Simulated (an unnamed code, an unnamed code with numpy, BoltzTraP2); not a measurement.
# KScS2 (invented, chalcopyrite type): deformation potentials from strained cells, part 2 of 2

What does a small strain do to the gap and valleys of KScS2 (invented, chalcopyrite type)? The cell was relaxed beforehand at this level; its volume lies 20.9 % under that of the starting entry.

unnamed code; DFT PBEsol, scalar-relativistic, plane waves, PAW.

So far. Step 5 (Strained cell: uniform, -0.5 %): The pressure is 0.45 GPa.

### Step 8. Strained cell: along z, +0.5 %

A stretch along z gives the potentials and stresses for that axis.

The cell differs from the one that the last finished run ended in (a 6.786 → 6.811 Å, b 6.786 → 6.811 Å, c 6.786 → 6.811 Å, β 117.5 → 117.8°).

input.yaml reads:

```yaml
crystal:
  lattice:
    - [-3.5186842265, 3.5186842265, 4.6509387477]
    - [3.5186842265, -3.5186842265, 4.6509387477]
    - [3.5186842265, 3.5186842265, -4.6509387477]
  atoms:
    - { symbol: K, position: [0.0, 0.0, 0.0] }
    - { symbol: K, position: [0.75, 0.25, 0.5] }
    - { symbol: Sc, position: [0.5, 0.5, 0.0] }
    - { symbol: Sc, position: [0.25, 0.75, 0.5] }
    - { symbol: S, position: [0.375, 0.7957837319, 0.9207837319] }
    - { symbol: S, position: [0.875, 0.4542162681, 0.0792162681] }
    - { symbol: S, position: [0.2042162681, 0.125, 0.5792162681] }
    - { symbol: S, position: [0.5457837319, 0.625, 0.4207837319] }
kpoints:
  mp_grid: { grid: [4, 4, 4] }
hamiltonian:
  xc: pbesol
scf:
  occupations: { method: gaussian, width: 0.01 }
  n_extra_bands: 9
output:
  forces: true
  stress: true
  eigenvalues: true
  eigenstates:
    kpoints:
      - [0.0, 0.0, 0.0]
      - [0.5, 0.0, 0.5]
      - [0.0, 0.5, 0.0]
      - [0.5, 0.0, 0.0]
      - [0.0, 0.5, 0.5]
      - [-0.395848335, 0.395848335, -0.395848335]
      - [-0.395848335, 0.395848335, 0.395848335]
  write_potential: true
  volumetric_format: npy
relax:
  adjacent_minimum: "off"
  f_tol: 0.002
  max_steps: 30
```

Run with:

```bash
dft run input.yaml --threads 4 --pin off --max-ram 9216MiB --backend cpu --events-out ev --progress --plain --runs-dir out
```

Elapsed: 8.6 s, on 4 threads of Arm Neoverse V2, shared host; peak memory 0.61 GiB.

From the run's Fermi level; bands 1 to 32 are filled. Levels at the listed points:

```
     k1      k2       k3  band 30 (eV)  band 31 (eV)  band 32 (eV)  band 33 (eV)  band 34 (eV)  band 35 (eV)
      0       0        0        -2.105        -1.658        -1.658         1.535           1.6          1.91
    0.5       0      0.5        -1.957        -1.763        -1.694         1.603         1.736         2.009
      0     0.5        0        -1.957        -1.763        -1.694         1.603         1.736         2.009
    0.5       0        0        -1.957        -1.763        -1.694         1.603         1.736         2.009
      0     0.5      0.5        -1.957        -1.763        -1.694         1.603         1.736         2.009
-0.3958  0.3958  -0.3958        -1.934        -1.678         -1.53         1.738         1.893         1.936
-0.3958  0.3958   0.3958        -1.934        -1.678         -1.53         1.738         1.893         1.936
```

### Step 9. Strained cell: along z, -0.5 %

The cell differs from the one that the last finished run ended in (a 6.811 → 6.780 Å, b 6.811 → 6.780 Å, c 6.811 → 6.780 Å, α 117.8 → 117.5°, β 117.8 → 117.5°, γ 93.9 → 94.4°).

input.yaml: that of step 8 with these lines changed.

```diff
@@ -2,5 +2,5 @@
   lattice:
-    - [-3.5186842265, 3.5186842265, 4.6509387477]
-    - [3.5186842265, -3.5186842265, 4.6509387477]
-    - [3.5186842265, 3.5186842265, -4.6509387477]
+    - [-3.5186842265, 3.5186842265, 4.6046607502]
+    - [3.5186842265, -3.5186842265, 4.6046607502]
+    - [3.5186842265, 3.5186842265, -4.6046607502]
   atoms:
```

Elapsed: 8.5 s, on 4 threads; peak memory 0.61 GiB; 32 s of CPU time.

From the run's Fermi level; bands 1 to 32 are filled. Levels at the listed points:

```
     k1      k2       k3  band 30 (eV)  band 31 (eV)  band 32 (eV)  band 33 (eV)  band 34 (eV)  band 35 (eV)
      0       0        0        -2.111         -1.67         -1.67         1.526         1.603         1.921
    0.5       0      0.5         -1.96        -1.761        -1.692         1.596         1.737         2.006
      0     0.5        0         -1.96        -1.761        -1.692         1.596         1.737         2.006
    0.5       0        0         -1.96        -1.761        -1.692         1.596         1.737         2.006
      0     0.5      0.5         -1.96        -1.761        -1.692         1.596         1.737         2.006
-0.3958  0.3958  -0.3958         -1.94        -1.672        -1.519         1.738         1.891         1.935
-0.3958  0.3958   0.3958         -1.94        -1.672        -1.519         1.738         1.891         1.935
```

### Step 10. Deformation potentials

Levels of different cells share no zero. Differences between bands need none; single edges are taken against the potential at the nuclei and a deep semicore band.

This step: DFT PBEsol, scalar-relativistic, plane waves, PAW (unnamed code with numpy post-processing).

Numbers from this step:

```yaml
modulus_for_uniform_scaling_voigt: 28.7 GPa
conduction_volume_potential: 0.255 eV, from the deepest semicore band
valence_volume_potential: 1.38 eV, from the deepest semicore band
longitudinal_constants: 59.5, 59.5, 15.7 GPa, along x, y and z of the run's Cartesian frame, ions relaxed
bulk_modulus: 15.2 GPa
volume_deformation_potential_of_the_gap: -1.125 eV, dE_gap/dlnV
```

Central differences at +-0.005; hydro per unit volume strain; mean over a degenerate set; potential at the nuclei: smooth potential under a Gaussian of 0.2 Å, mean over atoms; neither reference gives absolute potentials; axial rows are left out, since a level close to the edge can cross it under strain. Deformation, by row:

```
strain        band  point  kx (Å⁻¹)  ky (Å⁻¹)  kz (Å⁻¹)  dE/d(strain), from the electrostatic potential at the nuclei (eV)  the same from the deepest semicore band (eV)  lowest branch less the mean (eV)  highest branch less the mean (eV)
 hydro  conduction      Γ         0         0         0                                                              0.285                                         0.255                                 -                                  -
 hydro  conduction      N     0.446         0    -0.339                                                               1.56                                         1.529                                 -                                  -
 hydro     valence    S_0         0     0.186    -0.679                                                               1.41                                          1.38                                 -                                  -
```

One per cent more volume, by uniform scaling, moves the gap of 3.05 eV by -11 meV.

### Step 11. Summary of results

| Item | Value |
| --- | --- |
| modulus for uniform scaling (Voigt) | 28.7 GPa |
| conduction volume potential | 0.255 eV, from the deepest semicore band |
| valence volume potential | 1.38 eV, from the deepest semicore band |
| longitudinal constants | 59.5, 59.5, 15.7 GPa, along x, y and z of the run's Cartesian frame, ions relaxed |
| bulk modulus | 15.2 GPa |
| volume deformation potential of the gap | -1.125 eV, dE_gap/dlnV |

In words: The gap changes by -1.12 eV per unit of uniform volume strain; no pressure coefficient is given, since the simple scheme used here fails for monoclinic and triclinic cells, for very soft cells and where levels near the edge can cross. Uniform shrinking of the cell opens the gap. Differences between bands need no reference. Shifts of a single edge depend on the reference, and neither one used here is absolute. The structure was built on a prototype and is not known to exist; its stability against other structures was not tested.

[Launcher and loader lines and one remark on files are left out of these logs.]

[Logs are printed without paths, hosts, clocks, repeated set-up lines and the standing remarks that a program may print on its own settings, such as how far it seeks lower states.]

[Hosts, paths, dates, database ids (printed as entryN), source tags and the programs' standing remarks are cut or masked in the printed files.]
